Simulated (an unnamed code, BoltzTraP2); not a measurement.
# Sc2AsP (invented, CuAu-ordered zincblende type): band edges, effective masses and transport

How do electrons and holes move in Sc2AsP (invented, CuAu-ordered zincblende type)? Find the band edges, their curvature and the transport coefficients against doping.

Program: the unnamed code. Level of theory: DFT PBEsol, scalar-relativistic, plane waves, PAW. Results are calculated unless marked as measured.

## (1) The structure

It takes space group P-4m2 (No. 115, tetragonal). Conventional cell: a = 4.670 Å, b = 4.670 Å, c = 6.605 Å, α = 90.00°, β = 90.00°, γ = 90.00°. P has 4 Sc at 2.86 Å nearest. Nearest to As lie 4 Sc at 2.86 Å. Nearest to Sc lie 2 P at 2.86 Å and 2 As at 2.86 Å. Farther neighbours are not listed.

## (2) A first look on a coarse mesh

A cheap first run: it tells metal from semiconductor and sets the mesh and the occupations of what follows.

Input file input.yaml:

```yaml
crystal:
  lattice:
    - [4.67036, 0.0, 0.0]
    - [0.0, 4.67036, 0.0]
    - [0.0, 0.0, 6.60489]
  atoms:
    - { symbol: P, position: [0.0, 0.0, 0.0] }
    - { symbol: As, position: [0.5, 0.5, 0.5] }
    - { symbol: Sc, position: [0.0, 0.5, 0.25] }
    - { symbol: Sc, position: [0.5, 0.0, 0.75] }
kpoints:
  mp_grid: { grid: [4, 4, 4] }
hamiltonian:
  xc: pbesol
scf:
  occupations: { method: gaussian, width: 0.1 }
output:
  forces: true
  stress: true
  eigenvalues: true
```

On the command line:

```sh
$ dft run input.yaml --threads 2 --pin off --max-ram 5120MiB --backend cpu --events-out ev --progress --plain --runs-dir out
```

Numbers of over 12 decimals in the logs are rounded to 6 here.

The log of the run:

```text
Engine: dft, x86_64-unknown-linux-gnu
Pseudopotentials: kind: paw
Pseudopotential: P, paw, valence charge 5, recommended cutoff 420 eV (normal), P.paw
Pseudopotential: As, paw, valence charge 15, recommended cutoff 420 eV (normal), As.paw
Pseudopotential: Sc, paw, valence charge 11, recommended cutoff 420 eV (normal), Sc.paw
Functional definition: PBEsol
  exchange = pbesol_x
  correlation = pbesol_c
Crystal: 4 atoms, lattice volume = 144.068 Å³
Basis set: ecut = 420 eV, 2799 PW (Γ), exchange–correlation on 64×64×90 points (8 copies of the dense FFT grid, shifted against one another)
Bands: 26, of which v1, the nominal top of the filled ones, is band 21 counted from 1 (20 counted from 0)
Symmetry: 8 space group operations
Space group: P-4m2 (ITA 115), of the structure as read, at distance tolerance 5.2e-5 Å
k-points: 18 of 64 (time reversal used)
Non-local potential: P, projectors of the file, l = 0: 2, l = 1: 2, l = 2: 2
Non-local potential: As, projectors of the file, l = 0: 2, l = 1: 2, l = 2: 3, l = 3: 1
Non-local potential: Sc, projectors of the file, l = 0: 3, l = 1: 2, l = 2: 3, l = 3: 1
PAW form: soft (Blöchl's): semilocal exchange-correlation on the pseudo side does not see the compensation charge
PAW frozen core: P, regenerated for the run's functional, and the local potential with it (the file was generated under x = pbe(κ = 0.804, μ = 0.219515), c = pbe(β = 0.066725))
PAW frozen core: As, regenerated for the run's functional, and the local potential with it (the file was generated under x = pbe(κ = 0.804, μ = 0.219515), c = pbe(β = 0.066725))
PAW frozen core: Sc, regenerated for the run's functional, and the local potential with it (the file was generated under x = pbe(κ = 0.804, μ = 0.219515), c = pbe(β = 0.066725))
PAW one-centre angular grid: P, 110 points (default); XC on 64 Gauss nodes
PAW one-centre angular grid: As, 590 points (default); XC on 64 Gauss nodes
PAW one-centre angular grid: Sc, 590 points (default); XC on 64 Gauss nodes
Initial density: superposition of atomic densities (neutral atoms: chi_scale 0, normalization atom), corrected by the library's trained network
Initial wavefunctions: pseudopotential atomic-orbital guess
Functional: x = pbesol(κ = 0.804, μ = 0.123457), c = pbesol(β = 0.046)
SCF iter   1: F=—  HF=-9777.590478 eV  |F-HF|=—  |Δ(HF+E_count)|=         —  Δρ=2.76e-3  dr2=1.68e-2  ethr=1.77e-3  ⟨swp⟩=5.7  Hψ=1932  notcnv=0
preconditioner: auto → Resta (q_TF=auto, 2.222 Å⁻¹)  ε∞=8.1  [insulator: Δε(μ)=1.542 eV  Ē_g=4.628 eV  σ=0.100 eV  W_gap=1.00  n_scr=28 (ndim 8)  ℏωp=12.4 eV  f_vac=0.070  D(μ)=0.00/eV (n_scr^D=0)  ε∞_Penn≈8.1]
SCF iter   2: F=—  HF=-9777.587548 eV  |F-HF|=—  |Δ(HF+E_count)|=   2.93e-3  Δρ=1.45e-3  dr2=4.41e-3  ethr=4.00e-5  ⟨swp⟩=2.0  Hψ=773  notcnv=0  defer=7
SCF iter   3: F=—  HF=-9777.587800 eV  |F-HF|=—  |Δ(HF+E_count)|=   2.52e-4  Δρ=4.54e-4  dr2=6.32e-4  ethr=1.05e-5  ⟨swp⟩=2.0  Hψ=577  notcnv=0  defer=7
SCF iter   4: F=—  HF=-9777.587968 eV  |F-HF|=—  |Δ(HF+E_count)|=   1.68e-4  Δρ=3.37e-4  dr2=3.12e-4  ethr=1.51e-6  ⟨swp⟩=2.0  Hψ=596  notcnv=0  defer=7
SCF iter   5: F=—  HF=-9777.587951 eV  |F-HF|=—  |Δ(HF+E_count)|=   1.66e-5  Δρ=9.45e-5  dr2=1.30e-5  ethr=7.42e-7  ⟨swp⟩=2.0  Hψ=557  notcnv=0  defer=7
SCF iter   6: F=—  HF=-9777.587889 eV  |F-HF|=—  |Δ(HF+E_count)|=   6.28e-5  Δρ=2.82e-5  dr2=2.38e-6  ethr=3.11e-8  ⟨swp⟩=2.5  Hψ=806  notcnv=0  defer=7
SCF iter   7: F=—  HF=-9777.587888 eV  |F-HF|=—  |Δ(HF+E_count)|=   6.49e-7  Δρ=1.31e-5  dr2=3.17e-7  ethr=5.66e-9  ⟨swp⟩=2.0  Hψ=785  notcnv=0  defer=7
SCF iter   8: F=-9777.587888 eV  HF=-9777.587888 eV  |F-HF|=8.22e-10  |Δ(HF+E_count)|=   3.73e-7  Δρ=3.54e-6  dr2=2.08e-8  ethr=2.38e-10  ⟨swp⟩=10.3  Hψ=2061  notcnv=0
SCF 1 converged in 8 iterations: F = -9777.587888 eV  dr2 = 2.08e-8
  greatest PAW one-centre occupation: 0.999 electrons in one spin orbital (limit 2), on the As atom at site 1 (counted from 0), in its partial waves of l = 2
SCF converged after 8 iterations
Free energy (F): -9777.587888 eV
Harris-Foulkes:  -9777.587888 eV  (|F-HF|=8.22e-10)
Internal energy: -9777.587888 eV  (E = F + TS)
E sigma→0 (E₀):  -9777.587888 eV
Fermi energy:    3.664859 eV
--- Per-component energies (eV) ---
  E_band       = -784.741066
  E_kinetic    = 678.715688
  E_local      = -4844.480882  (includes V_loc(G=0)·N_el)
  E_nonlocal   = -470.038312
  E_hartree    = 2122.740986
  E_xc         = -339.620767
  E_vxc        = -388.052746  (∫ρ·V_xc dr)
  E_paw        = -4209.599781  (= ΣΔE_a)
  E_vpaw       = -6.361890  (= ΣTr[D̂ρ^β])
  E_aug_tail   = 0.000030  (compensation charges beyond the density's cutoff)
  E_ewald      = -2716.575426
  E_core_change = 1.270575  (= ΣΔE_core)
  E_smearing   = -0.000000  (= −TS)
  E_closure    = 0.000000  (closes the sum)
  Σ components = -9777.587888   (vs F -9777.587888, Δ=0.00e0)
--- Forces (eV/Å), atoms counted from 1 ---
  atom   1  P      0.00000000     0.00000000     0.00000000
  atom   2  As     0.00000000     0.00000000     0.00000000
  atom   3  Sc     0.00000000     0.00000000    -0.36419172
  atom   4  Sc     0.00000000     0.00000000     0.36419172
  max |Σ_I F_I| component: 2.86e-17 eV/Å
--- Stress (GPa, compression-positive) ---
      -10.666024       0.000000      -0.000000
        0.000000     -10.666024       0.000000
       -0.000000       0.000000     -10.677192
  P = ⅓ Tr σ = -10.6697 GPa (-106.697 kbar)
--- Band table (eV; the first three rows and the last of 18) ---
  k-point 0: bands = [... 17 lower, 2.6139, 2.6151, 2.8682, 2.8682, 4.4735, 5.1389, 5.1395, 5.2439, ... 1 higher]
  k-point 1: bands = [... 17 lower, 2.6380, 2.6380, 2.8151, 2.8151, 4.5274, 5.0208, 5.1843, 5.4157, ... 1 higher]
  k-point 2: bands = [... 17 lower, 2.7007, 2.7007, 2.7246, 2.7246, 4.7399, 4.7617, 5.2916, 5.3033, ... 1 higher]
  k-point 17: bands = [... 17 lower, 2.0420, 2.0420, 2.7683, 2.7814, 4.4585, 4.4793, 5.0366, 5.0366, ... 1 higher]
```

Wall time 1.6 s (2 threads of Intel Xeon 6975P-C (Granite Rapids), shared host); peak memory 0.43 GiB; 3.1 s of CPU time.

Reading the cycles: dr2 is the Hartree energy of the density residual (eV), the measure of convergence; HF is the Harris–Foulkes estimate of the energy, which meets the free energy F at convergence.

A gap read on the k-mesh alone can miss the band edges.

Numbers from this step:

| Item | Value |
| --- | --- |
| free energy | -9777.5879 eV |
| pressure | -10.67 GPa |
| energy per atom | -2444.3970 eV |
| volume per atom | 36.02 Å³ |
| VBM k | -0.5, -0.5, 0 |
| CBM k | -0.5, -0.5, -0.5 |
| gap on the ground-state mesh | 1.588 eV |
| direct gap on the ground-state mesh | 1.592 eV |

Force by atom:

| atom | x (eV/Å) | y (eV/Å) | z (eV/Å) | size |
| --- | --- | --- | --- | --- |
| P1 | 0.000 | 0.000 | 0.000 | 0.000 |
| As2 | 0.000 | 0.000 | 0.000 | 0.000 |
| Sc3 | 0.000 | 0.000 | -0.364 | 0.364 |
| Sc4 | 0.000 | 0.000 | 0.364 | 0.364 |

The cell starts stretched (-10.7 GPa), and the mesh shows a gap of 1.59 eV.

## (3) Rough relaxation

The start is far from rest, so a rough relaxation on the coarse mesh comes first.

Edit input.yaml of step 2 so:

```diff
@@ -20 +20,6 @@
   eigenvalues: true
+relax:
+  adjacent_minimum: "off"
+  f_tol: 0.05
+  max_steps: 80
+  cell: { stress_tol: 0.5 }
```

The log of the run:

```text
[...]
Crystal: 4 atoms, lattice volume = 144.068 Å³
Basis set: ecut = 420 eV, 2799 PW (Γ), exchange–correlation on 64×64×90 points (8 copies of the dense FFT grid, shifted against one another)
Bands: 26, of which v1, the nominal top of the filled ones, is band 21 counted from 1 (20 counted from 0)
Symmetry: 8 space group operations
[...]
k-points: 18 of 64 (time reversal used)
[...]
SCF iter   1: F=—  HF=-9777.590478 eV  |F-HF|=—  |Δ(HF+E_count)|=         —  Δρ=2.76e-3  dr2=1.68e-2  ethr=1.77e-3  ⟨swp⟩=5.7  Hψ=1932  notcnv=0
[...]
SCF iter   8: F=-9777.587888 eV  HF=-9777.587888 eV  |F-HF|=8.22e-10  |Δ(HF+E_count)|=   3.73e-7  Δρ=3.54e-6  dr2=2.08e-8  ethr=2.38e-10  ⟨swp⟩=10.3  Hψ=2061  notcnv=0
SCF 1 converged in 8 iterations: F = -9777.587888 eV  dr2 = 2.08e-8
[...]
relax step   1: F+E_penalty+E_count = -9777.58788833 eV  Δ(F+E_penalty+E_count) = +0.000e0 eV  max|allowed force component| = 3.642e-1 eV/Å  Δτ_max = 0.0000 Å  P = -10.670 GPa  Ω = 144.068 Å³  (8 SCF iters, dr2 threshold 1.00e-7 eV, accepted)
Crystal: 4 atoms, lattice volume = 124.024 Å³
Basis set: ecut = 420 eV, 2477 PW (Γ), exchange–correlation on 64×64×90 points (8 copies of the dense FFT grid, shifted against one another)
[...]
iter 1 solved again at ethr=1.69e-4 eV; its pass at ethr=3.10e-3 eV (dr2=7.12e-2 eV) is discarded
[...]
SCF iter   7: F=-9778.783797 eV  HF=-9778.783797 eV  |F-HF|=3.39e-8  |Δ(HF+E_count)|=   1.59e-6  Δρ=1.08e-5  dr2=2.02e-7  ethr=9.52e-10  ⟨swp⟩=8.3  Hψ=2080  notcnv=0
SCF 2 converged in 7 iterations: F = -9778.783797 eV  dr2 = 2.02e-7
relax step   2: F+E_penalty+E_count = -9778.78379705 eV  Δ(F+E_penalty+E_count) = -1.196e0 eV  max|allowed force component| = 1.143e-1 eV/Å  Δτ_max = 0.0471 Å  P = -7.500 GPa  Ω = 124.024 Å³  energy of the carried Pulay correction = +1.364e-3 eV  (7 SCF iters, dr2 threshold 4.00e-7 eV, accepted)
Crystal: 4 atoms, lattice volume = 105.901 Å³
Basis set: ecut = 420 eV, 2071 PW (Γ), exchange–correlation on 64×64×90 points (8 copies of the dense FFT grid, shifted against one another)
[...]
SCF iter   7: F=-9779.280201 eV  HF=-9779.280201 eV  |F-HF|=1.20e-7  |Δ(HF+E_count)|=   2.01e-6  Δρ=1.10e-5  dr2=1.68e-7  ethr=9.52e-10  ⟨swp⟩=8.2  Hψ=2088  notcnv=0
SCF 3 converged in 7 iterations: F = -9779.280201 eV  dr2 = 1.68e-7
relax step   3: F+E_penalty+E_count = -9779.28020148 eV  Δ(F+E_penalty+E_count) = -4.964e-1 eV  max|allowed force component| = 1.617e-1 eV/Å  Δτ_max = 0.0013 Å  P = -0.263 GPa  Ω = 105.901 Å³  energy of the carried Pulay correction = +2.786e-3 eV  (7 SCF iters, dr2 threshold 4.00e-7 eV, accepted)
[...]
relax step   4: F+E_penalty+E_count = -9779.28043442 eV  Δ(F+E_penalty+E_count) = -2.329e-4 eV  max|allowed force component| = 1.684e-1 eV/Å  Δτ_max = 0.0328 Å  P = +0.091 GPa  Ω = 105.301 Å³  energy of the carried Pulay correction = +2.837e-3 eV  (6 SCF iters, dr2 threshold 4.00e-7 eV, accepted)
[...]
relax step   5: F+E_penalty+E_count = -9779.28306967 eV  Δ(F+E_penalty+E_count) = -2.635e-3 eV  max|allowed force component| = 2.281e-3 eV/Å  Δτ_max = 0.0162 Å  P = +0.008 GPa  Ω = 105.431 Å³  energy of the carried Pulay correction = +2.826e-3 eV  (6 SCF iters, dr2 threshold 4.00e-7 eV, accepted)
Basis set: ecut = 420 eV, 2023 PW (Γ), exchange–correlation on 60×60×80 points (8 copies of the dense FFT grid, shifted against one another)
[...]
SCF iter   6: F=-9779.281359 eV  HF=-9779.281359 eV  |F-HF|=7.28e-11  |Δ(HF+E_count)|=  1.09e-11  Δρ=2.90e-7  dr2=2.79e-10  ethr=3.83e-12  ⟨swp⟩=4.2  Hψ=1712  notcnv=0
SCF 6 converged in 6 iterations: F = -9779.281359 eV  dr2 = 2.79e-10
relax step   6: F+E_penalty+E_count = -9779.28135931 eV  Δ(F+E_penalty+E_count) = +1.710e-3 eV  max|allowed force component| = 2.258e-3 eV/Å  Δτ_max = 0.0000 Å  P = +0.000 GPa  Ω = 105.431 Å³  stress off target by 4.26e-2 GPa  SCF on the basis re-selected at this cell (its energy is not comparable with the rows above)  (6 SCF iters)
basis re-selected at this cell: Δ(F+E_penalty+E_count) = +1.710e-3 eV, ΔP = -0.008 GPa vs the last step (what re-selecting the basis moved, of the pressure what is left beyond the Pulay correction that the steps carried, after the strain that the cell walked since its last selection, with what the two solves' SCF thresholds leave and, on support functions, any second-order correction that the steps lacked; it is no measure of the basis error at this ecutwfc). The dense FFT grid was sized anew with the basis: this SCF ran on 30×30×40 points, the steps before it on 32×32×45, so part of this shift can come from that change (see relax.cell in the input reference). [rest of the remark cut]
SCF converged after 6 iterations
Free energy (F): -9779.281359 eV
[...]
Internal energy: -9779.281359 eV  (E = F + TS)
E sigma→0 (E₀):  -9779.281359 eV
Fermi energy:    6.224379 eV
[...]
--- Forces (eV/Å), atoms counted from 1 ---
  atom   1  P      0.00000000     0.00000000    -0.00000000
  atom   2  As    -0.00000000    -0.00000000     0.00000000
  atom   3  Sc     0.00000000     0.00000000     0.00225766
  atom   4  Sc     0.00000000    -0.00000000    -0.00225766
  max |Σ_I F_I| component: 3.74e-16 eV/Å
--- Stress (GPa, compression-positive) ---
        0.021714       0.000000       0.000000
        0.000000       0.021714       0.000000
        0.000000       0.000000      -0.042587
  P = ⅓ Tr σ = 0.0003 GPa (0.003 kbar)
--- Band table (eV; the first three rows and the last of 18) ---
  k-point 0: bands = [... 17 lower, 4.9172, 4.9757, 5.5473, 5.5473, 6.9877, 8.3298, 8.3648, 8.6335, ... 1 higher]
  k-point 1: bands = [... 17 lower, 4.9516, 4.9516, 5.4511, 5.4511, 7.1395, 8.1258, 8.4075, 8.8795, ... 1 higher]
  k-point 2: bands = [... 17 lower, 5.0020, 5.0020, 5.3429, 5.3429, 7.5314, 7.6527, 8.5459, 8.7241, ... 1 higher]
  k-point 17: bands = [... 17 lower, 4.4364, 4.4364, 5.3224, 5.3399, 7.0177, 7.2122, 8.2231, 8.2231, ... 1 higher]
--- Relaxed structure (5 steps of the walk, 5 accepted, 1 SCFs on fresh bases) ---
  F+E_penalty+E_count = -9779.28135931 eV   max|allowed force component| = 2.258e-3 eV/Å   (the final SCF, on the basis selected at the relaxed cell)
  cell:  # Å, volume = 105.4308 Å³
    - [4.213054, 0, 0]
    - [0, 4.213054, 0.0]
    - [0, 0.0, 5.939822]
  atoms:
    - { symbol: P, position: [0, 0, 0.0] }
    - { symbol: As, position: [0.5, 0.5, 0.500000] }
    - { symbol: Sc, position: [0, 0.5, 0.240550] }
    - { symbol: Sc, position: [0.5, 0, 0.759450] }
```

It took 11 s on 2 threads; peak memory 0.46 GiB.

Step by step:

| step | energy less that of the first step (eV) | largest force component (eV/Å) | pressure (GPa) | volume (Å³) |
| --- | --- | --- | --- | --- |
| 1 | 0.0000 | 0.3642 | -10.67 | 144.07 |
| 2 | -1.1959 | 0.1143 | -7.50 | 124.02 |
| 3 | -1.6923 | 0.1617 | -0.26 | 105.90 |
| 4 | -1.6925 | 0.1684 | 0.09 | 105.30 |
| 5 | -1.6952 | 0.0023 | 0.01 | 105.43 |
| 6* | -1.6935 | 0.0023 | 0.00 | 105.43 |

Relaxation steps marked * repeat the geometry before them on a plane-wave basis chosen anew for their cell, so energy and pressure can jump there.

Forces are held to the 8 operations that the run works with; a distortion that breaks them can't arise in this run.

| conventional cell, symmetrised | before | after | change |
| --- | --- | --- | --- |
| a (Å) | 4.670 | 4.213 | -9.8 % |
| b (Å) | 4.670 | 4.213 | -9.8 % |
| c (Å) | 6.605 | 5.940 | -10.1 % |
| volume (Å³/atom) | 36.02 | 26.36 | -26.8 % |

The atoms that moved most (Å, as changes of fractional coordinates times the final cell):

| atom | dx | dy | dz | length |
| --- | --- | --- | --- | --- |
| Sc3 | 0.000 | 0.000 | -0.056 | 0.056 |
| Sc4 | 0.000 | 0.000 | 0.056 | 0.056 |

The relaxed structure:

```cif
data_structure
_symmetry_space_group_name_H-M 'P 1'
_symmetry_Int_Tables_number 1
_cell_length_a 4.2131
_cell_length_b 4.2131
_cell_length_c 5.9398
_cell_angle_alpha 90.000
_cell_angle_beta 90.000
_cell_angle_gamma 90.000
_cell_volume 105.43
loop_
_atom_site_label
_atom_site_type_symbol
_atom_site_fract_x
_atom_site_fract_y
_atom_site_fract_z
_atom_site_occupancy
P1 P 0.00000 0.00000 0.00000 1
As2 As 0.50000 0.50000 0.50000 1
Sc3 Sc 0.00000 0.50000 0.24055 1
Sc4 Sc 0.50000 0.00000 0.75945 1
```

Numbers from this step:

```
free energy                         : -9779.2814 eV
pressure                            : 2.80e-4 GPa
energy per atom                     : -2444.8203 eV
volume per atom                     : 26.36 Å³
VBM k                               : 0, 0, 0
CBM k                               : -0.5, -0.5, 0
gap on the ground-state mesh        : 1.349 eV
direct gap on the ground-state mesh : 1.388 eV
```

The relaxation ends with a largest force component of 0.0023 eV/Å and a pressure of 0.00 GPa.

(Part 1 of 3 ends here.)

[Launcher and loader lines and one remark on files are left out of these logs.]

[Logs are printed without paths, hosts, clocks, repeated set-up lines and the standing remarks that a program may print on its own settings, such as how far it seeks lower states.]

[Hosts, paths, dates, database ids (printed as entryN), source tags and the programs' standing remarks are cut or masked in the printed files.]
